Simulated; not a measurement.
Computed results, one entry a study.

```xyz
2
Lattice="0.000 3.299 3.299 3.299 0.000 3.299 3.299 3.299 0.000" Properties=species:S:1:pos:R:3 pbc="T T T" subject="BiAs (model cell, started as zinc blende): relaxing the cell for a phonon run" method="DFT PBEsol, scalar-relativistic, plane waves, PAW" program="unnamed code" settings_of_one_run="cutoff 420 eV, 12×12×12 k-mesh, Methfessel-Paxton occupations, smearing width 0.15 eV" cost="3 runs, 22 s in all on 4 threads of Arm Neoverse V1, shared host (the runs of this entry)" notes="The structure was built from a prototype and need not be the compound’s stable phase. Spin-orbit coupling is left out, which can matter for the heavy elements here. The starting cell was built on a prototype and not taken from a measurement, so the phase need not exist." space_group_after_relaxation_within_0p01_a="F-43m" lattice_constant_a="6.598 Å" lattice_constant_b="6.598 Å" lattice_constant_c="6.598 Å" volume_per_atom="35.9 Å³"
Bi    0.000    0.000    0.000
As    1.650    1.650    1.650
```

[Logs are printed without paths, hosts, clocks, repeated set-up lines and the standing remarks that a program may print on its own settings, such as how far it seeks lower states.]

[Hosts, paths, dates, database ids (printed as entryN), source tags and the programs' standing remarks are cut or masked in the printed files.]
